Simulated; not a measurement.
Records of electronic-structure calculations.

```xyz
4
Lattice="2.566 0.000 0.000 -1.283 2.222 0.000 0.000 0.000 20.954" Properties=species:S:1:pos:R:3 subject="H-CC-F chair monolayer in a perpendicular field" method="plane-wave DFT, PBE-D3(BJ), built-in PAW (and 10 further levels or steps)" program="unnamed code" settings_of_one_run="cutoff 420 eV, 24×24×1 k-mesh, smearing width 0.02585 eV, 1 layers, stack H-CC-F chair monolayer, PAW set soft 2" cost="19 runs, 5.7 min in all on 2 threads of Arm Neoverse V1, shared host (the runs of this entry)" notes="The program’s warnings: xc potential rough in thin density. Across the functionals the thickness runs from 3.28 to 3.39 Å; those runs use a coarser k-mesh, so they are to be compared with each other. Semilocal functionals give gaps that are too small, and excitons are not included." gap_without_field="2.60 eV" ionisation_energy_upper_face="3.58 eV" electron_affinity_upper_face="0.978 eV" step_between_the_vacuum_levels="-4.81 eV" equivalent_conductor_thickness_atoms_held="3.37 Å" equivalent_conductor_thickness_atoms_relaxed="3.46 Å" equivalent_conductor_thickness_lda="3.39 Å" equivalent_conductor_thickness_pbe="3.37 Å" equivalent_conductor_thickness_r2scan="3.32 Å" equivalent_conductor_thickness_hse06="3.28 Å"
F     1.283    0.741    9.000
C     1.283    0.741   10.374
C     0.000    1.481   10.849
H     0.000    1.481   11.954
```

[Logs are printed without paths, hosts, clocks, repeated set-up lines and the standing remarks that a program may print on its own settings, such as how far it seeks lower states.]

[Hosts, paths, dates, database ids (printed as entryN), source tags and the programs' standing remarks are cut or masked in the printed files.]

[Maps of the electrostatic potential energy from the program leave out the sawtooth potential of an applied field or a dipole correction, so their vacuum need not be flat; planar profiles and work functions include it.]
